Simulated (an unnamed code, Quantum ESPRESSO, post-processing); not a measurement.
# Screening and band shifts of 1T-CaCl2, 1 layer, part 5 of 6

How does 1T-CaCl2, 1 layer respond to a gate-like field without added charge?

Quantum ESPRESSO 7.5; plane-wave DFT, PBE, SG15 norm-conserving pseudopotentials; geometry and cross-check by the unnamed code with PAW datasets.

So far. Step 13 (Bands along a path: field -0.2 V/Å): Upper empty bands that drop with the field can be states of the vacuum, held by the sawtooth; they depend on the cell's width. Step 13 (Bands along a path: field -0.2 V/Å): Along this path the valence top lies between K and Γ and the conduction bottom at M.

### 14. Valence density

plot_num = 0 writes the valence density.

File f0.rho.in:

```
&inputpp
  prefix = 'f0'
  outdir = './out'
  filplot = 'f0.rho.dat'
  plot_num = 0
/
```

Command:

```
$ OMP_NUM_THREADS=1 mpirun -n 4 pp.x -in f0.rho.in > f0.rho.out
```

Numbers of over 12 decimals in the logs are rounded to 6 here.

What it wrote:

```text
[banner, memory and clock lines left out]
Program POST-PROC v.7.5 starts

          URL

     ./out/f0.save/

     IMPORTANT: XC functional enforced from input :
     Exchange-correlation= PBE
                           (   1   4   3   4   0   0   0)
     Any further DFT definition will be discarded
     Please, verify this is what you really want

     Adding external electric field

     Computed dipole along edir(3) :
        Dipole                0.0000 Ry au,          0.0000 Debye
        Dipole field          0.0000 Ry au,

        Potential amp.       -0.0000 Ry
        Total length         36.7314 bohr

     Calling punch_plot, plot_num =   0
     Writing data to file  f0.rho.dat
     Message from routine chdens:
     namelist plot not found or invalid, exiting
```

Hardware: 4 MPI ranks of Arm Neoverse V2, shared host.

Numbers from this step:

```
electrons by integration : 24.00 e
```

The valence density, planar mean oscillates, so the rows of the table below give means over windows of 0.5 Å about each position, cut where the curve ends. Its maxima inside the range that stand out by 2 % of the span (Å: e/Å³): 8.86: 0.350, 10.12: 0.562, 11.39: 0.350. Its minima: 9.39: 0.310, 10.86: 0.310.

Mean over planes. Valence density, planar mean against z; means over each step:

```
z (Å)  valence density, planar mean (e/Å³)
  5.5                               5.0e-5
  6.0                               2.6e-4
  6.5                              0.00133
  7.0                              0.00722
  7.5                               0.0387
  8.0                                0.162
  8.5                                0.318
  9.0                                0.339
  9.5                                0.359
 10.0                                0.541
 10.5                                0.461
 11.0                                0.324
 11.5                                0.343
 12.0                                0.253
 12.5                               0.0835
 13.0                               0.0165
 13.5                              0.00309
 14.0                               5.9e-4
 14.5                               1.1e-4
 15.0                               2.1e-5
```

Valence density in the ca plane at fractional y = 0.000, with atoms of Ca within 0.2 Å of it. It is the smooth field of the valence electrons, not physical close to the nuclei.

Ten steps, logarithmic in the rise over the least value, from '0' (0.0 e/Å³) to '9' (4.5 e/Å³), each cell a mean:
```
00000000000000000000137999631000000000000000
00000000000000000001125787421000000000000000
00000000000000000011223443222110000000000000
00000000000000000112332222233210000000000000
00000000000000000123332212333321000000000000
00000000000000000123433212333321000000000000
00000000000000000123332212233210000000000000
00000000000000000012222232222210000000000000
00000000000000000001124675321100000000000000
00000000000000000000137998621000000000000000
00000000000000000000148999730000000000000000
```
Columns run along c (16.0 Å, from fractional 0.07 to 0.86 of the cell), rows up along a (4.1 Å). Atoms in or near the plane, at fractional coordinates: Ca at (0.50, 0.00).

The density integrates to 24.000 electrons, as the 24 of the input ask.

### 15. Density by pp.x

File f2.rho.in:

```
&inputpp
  prefix = 'f2'
  outdir = './out'
  filplot = 'f2.rho.dat'
  plot_num = 0
/
```

Command:

```
$ OMP_NUM_THREADS=1 mpirun -n 4 pp.x -in f2.rho.in > f2.rho.out
```

### 16. Charge moved by a field of 0.2 V/Å

Read from the output:

| Item | Value |
| --- | --- |
| largest charge moved across a plane | 8.48e-4 e/Å² |
| dipole step | -0.7141 eV |

Table of planar mean by z:

| z (Å) | planar mean (e/Å³) |
| --- | --- |
| 3.5 | 3.4e-8 |
| 4.0 | 1.3e-7 |
| 4.5 | 5.0e-7 |
| 5.0 | 1.9e-6 |
| 5.5 | 6.9e-6 |
| 6.0 | 2.4e-5 |
| 6.5 | 7.6e-5 |
| 7.0 | 2.2e-4 |
| 7.5 | 5.0e-4 |
| 8.0 | 6.3e-4 |
| 8.5 | 2.2e-4 |
| 9.0 | 3.7e-6 |
| 9.5 | -2.1e-4 |
| 10.0 | -3.6e-5 |
| 10.5 | 1.4e-4 |
| 11.0 | 1.3e-4 |
| 11.5 | -9.6e-5 |
| 12.0 | -4.7e-4 |
| 12.5 | -6.3e-4 |
| 13.0 | -3.3e-4 |
| 13.5 | -1.2e-4 |
| 14.0 | -3.9e-5 |
| 14.5 | -1.1e-5 |
| 15.0 | -3.0e-6 |
| 15.5 | -7.4e-7 |
| 16.0 | -1.8e-7 |
| 16.5 | -4.4e-8 |

Running integral, electrons below z against z:

| z (Å) | running integral, electrons below z (e/Å²) |
| --- | --- |
| 4 | 5.5e-8 |
| 5 | 8.2e-7 |
| 6 | 1.1e-5 |
| 7 | 1.1e-4 |
| 8 | 6.1e-4 |
| 9 | 8.5e-4 |
| 10 | 7.1e-4 |
| 11 | 8.4e-4 |
| 12 | 6.8e-4 |
| 13 | 1.4e-4 |
| 14 | 1.3e-5 |
| 15 | 9.2e-7 |
| 16 | 5.5e-8 |

### 17. Polarisability from the dipole between 0 and 0.1 V/A

Numbers from this step:

```
change of slope in the vacuum : 0.10000 eV/Å
polarisability a cell         : 4.194 Å³
sheet polarisability 4πα/A    : 3.572 Å
```

Change of the potential energy, second field less first against z:

```
z (Å)  change of the potential energy, second field less first (eV)
  0.0                                                        -0.416
  0.5                                                        -0.783
  1.0                                                        -0.733
  1.5                                                        -0.683
  2.0                                                        -0.633
  2.5                                                        -0.583
  3.0                                                        -0.533
  3.5                                                        -0.483
  4.0                                                        -0.433
  4.5                                                        -0.383
  5.0                                                        -0.333
  5.5                                                        -0.283
  6.0                                                        -0.234
  6.5                                                        -0.185
  7.0                                                        -0.137
  7.5                                                       -0.0950
  8.0                                                       -0.0639
  8.5                                                       -0.0458
  9.0                                                       -0.0334
  9.5                                                       -0.0208
 10.0                                                      -0.00437
 10.5                                                        0.0130
 11.0                                                        0.0275
 11.5                                                        0.0394
 12.0                                                        0.0538
 12.5                                                        0.0782
 13.0                                                         0.116
 13.5                                                         0.161
 14.0                                                         0.210
 14.5                                                         0.260
 15.0                                                         0.310
 15.5                                                         0.359
 16.0                                                         0.409
 16.5                                                         0.459
 17.0                                                         0.509
 17.5                                                         0.559
 18.0                                                         0.609
 18.5                                                         0.659
 19.0                                                         0.709
 19.5                                                         0.759
 20.0                                                        0.0680
```

### 18. Dipole against field

The dipole along the normal, dipole moment by applied field:

```csv
applied field (V/Å),"dipole along the normal, dipole moment (e·Å)"
-0.200,-0.0582
0.000,0
0.100,0.0291
0.200,0.0582
```

### 19. The same in the unnamed code: field 0.1 V/Å

A second code with its own PAW datasets, on the same atoms.

Level of this step: plane-wave DFT, PBE, unnamed-code PAW (unnamed code).

File input.yaml:

```yaml
crystal:
  lattice:
    - [4.127471396, 0.0, 0.0]
    - [-2.063735698, 3.5744950823, 0.0]
    - [0.0, 0.0, 20.2473141615]
  atoms:
    - { symbol: Cl, position: [0.6666666667, 0.3333333333, 0.4307607304] }
    - { symbol: Ca, position: [0.0, 0.0, 0.5000000257] }
    - { symbol: Cl, position: [0.3333333333, 0.6666666667, 0.5692392439] }
kpoints:
  mp_grid: { grid: [12, 12, 1] }
hamiltonian:
  xc: pbe
scf:
  occupations: { method: fermi_dirac, width: 0.054 }
  convergence: { dr2_threshold: 1.0e-09 }
efield:
  axis: 3
  dipole_correction: true
  ramp_position: 0.97
  ramp_width: 0.04
  amplitude: 0.1
output:
  write_potential: true
  write_density: true
  volumetric_format: npy
```

Command:

```
$ dft run input.yaml --threads 4 --pin off --max-ram 8192MiB --backend cpu --events-out ev --progress --plain --runs-dir out
```

What it wrote:

```text
[...]
Crystal: 3 atoms, lattice volume = 298.721 Å³
Basis set: ecut = 420 eV, 5767 PW (Γ)
Bands: 16, of which v1, the nominal top of the filled ones, is band 12 counted from 1 (11 counted from 0)
Symmetry: 6 space group operations
k-points: 19 of 144 (time reversal used)
[...]
SCF iter   1: F=—  HF=-3983.324590 eV  |F-HF|=—  |Δ(HF+E_count)|=         —  Δρ=1.45e-2  dr2=1.16e0  ethr=3.10e-3  p=0.037 e·Å  D=2.24e-2 V/Å  ΔV_dip=-0.45 eV  dr2_dipole=1.62e-4  V_vac-E_F(+/−)=7.20/5.83 eV  ⟨swp⟩=12.5  Hψ=2822  notcnv=0
[...]
SCF iter  10: F=-3983.067077 eV  HF=-3983.067077 eV  |F-HF|=1.86e-11  |Δ(HF+E_count)|=  3.84e-10  Δρ=1.82e-7  dr2=8.63e-11  ethr=4.17e-12  p=0.029 e·Å  D=1.77e-2 V/Å  ΔV_dip=-0.36 eV  dr2_dipole=3.48e-13  V_vac-E_F(+/−)=5.93/4.46 eV  ⟨swp⟩=4.6  Hψ=898  notcnv=0
SCF 1 converged in 10 iterations: F = -3983.067077 eV  dr2 = 8.63e-11
[...]
WARN: The output density's exchange-correlation potential varies sharply where the density is thin. Do not read a vacuum level from v_tot or v_xc, or from such a field of the output density. On a cell that repeats whose density bears no net charge and no dipole along the vacuum's axis use v_es (v_loc + v_h of the components); under efield.dipole_correction with no amplitude use v_es + v_field, which holds any externa [...]
SCF converged after 10 iterations
Free energy (F): -3983.067077 eV
[...]
Internal energy: -3983.067077 eV  (E = F + TS)
E sigma→0 (E₀):  -3983.067077 eV
Fermi energy:    -2.504843 eV
Dipole field:    D = 0.017651 V/Å  (p = 0.029139 e·Å, saw-weighted, corrected)
Work function:   not extracted (applied field tilts the vacuum); planar V_es + V_field profile in the machine report
[...]
--- Band table (eV; the first three rows and the last of 19) ---
  k-point 0: bands = [... 8 lower, -6.3559, -5.5735, -5.5735, -5.5561, 0.6265, 0.9929, 0.9929, 1.6324]
  k-point 1: bands = [... 8 lower, -6.3482, -5.6769, -5.6037, -5.5133, 0.7683, 0.9533, 1.0650, 1.6367]
  k-point 2: bands = [... 8 lower, -6.3260, -5.9152, -5.6853, -5.4528, 0.7522, 1.2425, 1.2622, 1.6395]
  k-point 18: bands = [... 8 lower, -6.7396, -6.0737, -5.9008, -5.8453, 1.2122, 1.4447, 1.4497, 2.5870]
```

It took 3 s on 4 threads; peak memory 0.49 GiB; 11 s of CPU time.

This step gave:

```
free energy             : -3983.0671 eV
Fermi energy            : -2.505 eV
gap by band count       : 5.798 eV
dipole along the normal : 0.02914 e·Å
```

At 0.1 V/Å the unnamed code's dipole is 0.0291 e Å against 0.0291 from pw.x.

### 20. The same in the unnamed code: field -0.1 V/Å

input.yaml is the input of step 19 with these lines changed:

```diff
@@ -21,3 +21,3 @@
   ramp_width: 0.04
-  amplitude: 0.1
+  amplitude: -0.1
 output:
```

What it wrote:

```text
[...]
Crystal: 3 atoms, lattice volume = 298.721 Å³
Basis set: ecut = 420 eV, 5767 PW (Γ)
Bands: 16, of which v1, the nominal top of the filled ones, is band 12 counted from 1 (11 counted from 0)
Symmetry: 6 space group operations
k-points: 19 of 144 (time reversal used)
[...]
--- Band table (eV; the first three rows and the last of 19) ---
  k-point 0: bands = [... 8 lower, -6.3893, -5.6069, -5.6069, -5.5894, 0.5931, 0.9596, 0.9596, 1.5995]
  k-point 1: bands = [... 8 lower, -6.3815, -5.7102, -5.6371, -5.5467, 0.7349, 0.9200, 1.0317, 1.6036]
  k-point 2: bands = [... 8 lower, -6.3593, -5.9486, -5.7186, -5.4862, 0.7188, 1.2092, 1.2289, 1.6062]
  k-point 18: bands = [... 8 lower, -6.7730, -6.1070, -5.9341, -5.8786, 1.1789, 1.4113, 1.4164, 2.5537]
[key lines of the parts left out:]
SCF converged after 10 iterations
Free energy (F): -3983.067077 eV
Fermi energy:    -2.538190 eV
Dipole field:    D = -0.017651 V/Å  (p = -0.029138 e·Å, saw-weighted, corrected)
```

Run time: 3 s. Hardware: 4 threads; peak memory 0.49 GiB.

Numbers from this step:

- Fermi energy: -2.538 eV
- dipole along the normal: -0.02914 e·Å

### 21. Dipole against field, the unnamed code

The dipole along the normal, dipole moment by applied field:

```
applied field (V/Å)  dipole along the normal, dipole moment (e·Å)
            -0.1000                                       -0.0291
             0.0000                                        8.0e-7
             0.1000                                        0.0291
```

(Part 5 of 6 ends here.)

[Logs are printed without paths, hosts, clocks, repeated set-up lines and the standing remarks that a program may print on its own settings, such as how far it seeks lower states.]

[Hosts, paths, dates, database ids (printed as entryN), source tags and the programs' standing remarks are cut or masked in the printed files.]

[Maps of the electrostatic potential energy from the unnamed code leave out the sawtooth potential of an applied field or a dipole correction, so their vacuum need not be flat; planar profiles and work functions include it.]
